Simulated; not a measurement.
# Calculated records

## Rutile SnO2, size series (72 atoms): support functions against a reference

The cell holds 72 atoms: 24 Sn and 48 O. Cell: a = 9.474 Å, b = 9.474 Å, c = 9.558 Å, α = 90.0°, β = 90.0°, γ = 90.0°. It derives from SnO2 (rutile), repeated 2×2×3. rutile SnO2 (cell 4.737, 4.737, 3.186, 90, 90, 90), 2 x 2 x 3 conventional cells; ideal positions.

* method: Kohn-Sham DFT, PBE, PAW (set soft_2), plane waves (and 2 further levels or steps)
* program: unnamed code
* settings of one run: cutoff 420 eV, 1×1×1 k-mesh, fixed occupations
* cost: 6 runs, 7.4 min in all on 4 threads of Intel Xeon 6975P-C (Granite Rapids), shared host (the runs of this entry)
* notes: One k-point samples the zone, so gaps and level spacings can miss the band edges. The program’s warnings: structure snapped to symmetry. At 72 atoms the fastest of the runs at a preset level, support functions low, takes roughly 9.1 times the time of plane waves (whose run also made extra analyses, so the like-for-like ratio is larger), in 10 SCF cycles against 6. The geometry was built by rule and isn’t relaxed at this level: its force components are 0.12 eV/Å r.m.s.
* free energy per atom: -2386.2907 eV/atom
* density: 7.001 g/cm³
* pressure: 10.89 GPa
* r.m.s. force component: 0.1184 eV/Å
* spacing of highest filled and lowest empty level: 1.273 eV
* wall time of the 6 DFT runs: 7.4 min

Against plane waves at 420 eV, the forces differ by 1.0 meV/Å (0.84 %) with support functions medium. Accuracy = "medium" had no effect here: forces stay within 0.002 meV/Å and the energy within 0.002 meV/atom.

[Hosts, paths, dates, database ids (printed as entryN), source tags and the programs' standing remarks are cut or masked in the printed files.]
